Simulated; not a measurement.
```json
{"subject": "Lattice dynamics of AgF (model cell, started as layered BN type)", "lattice_ang": [[4.1018, -0.0, 0.0], [-2.0509, 3.5523, 0.0], [0.0, 0.0, 4.8217]], "atoms": [["Ag", 0.3333, 0.6667, 0.25], ["Ag", 0.6667, 0.3333, 0.75], ["F", 0.6667, 0.3333, 0.25], ["F", 0.3333, 0.6667, 0.75]], "method": "DFT PBEsol, scalar-relativistic, plane waves, PAW", "program": "unnamed code", "settings_of_one_run": "cutoff 420 eV, 12×12×8 k-mesh, 2×2×2 q-mesh, Methfessel-Paxton occupations, smearing width 0.15 eV", "cost": "5 runs, 8.3 min in all on 4 threads of Arm Neoverse V2, shared host (the runs of this entry)", "notes": "The structure was built from a prototype and need not be the compound’s stable phase. The program’s warnings: phonon interpolation lacks quadrupole term and vibrations at or below zero. With no gap, or one that is small against the smearing, the frequencies hang on the k mesh and the smearing, most of all near Kohn anomalies. A semilocal functional can close a gap that the real compound would have, so the metallic treatment may be an artefact of the level. The starting cell was built on a prototype and not taken from a measurement, so the phase need not exist. The q mesh stands for a supercell only 8.2 Å across, so branches between the solved wavevectors are rough. These are harmonic frequencies at zero temperature: anharmonic shifts, linewidths and thermal expansion are left out.", "results": {"space_group_after_relaxation_within_0p01_a": "P6_3/mmc", "volume_per_atom": "17.6 Å³", "electronic_character": "no gap on this mesh", "highest_optical_mode_at_the_zone_centre_no_lo_to_term": "252 cm⁻¹", "lowest_optical_zone_centre_mode": "-11.8 cm⁻¹", "lowest_mode_on_the_q_mesh_acoustic_modes_at_gamma_apart": "-26.3 cm⁻¹", "highest_frequency_on_the_path_or_at_a_solved_wavevector": "266 cm⁻¹", "imaginary_modes_on_the_2x2x2_q_mesh": "yes"}}
```

[Logs are printed without paths, hosts, clocks, repeated set-up lines and the standing remarks that a program may print on its own settings, such as how far it seeks lower states.]

[Hosts, paths, dates, database ids (printed as entryN), source tags and the programs' standing remarks are cut or masked in the printed files.]
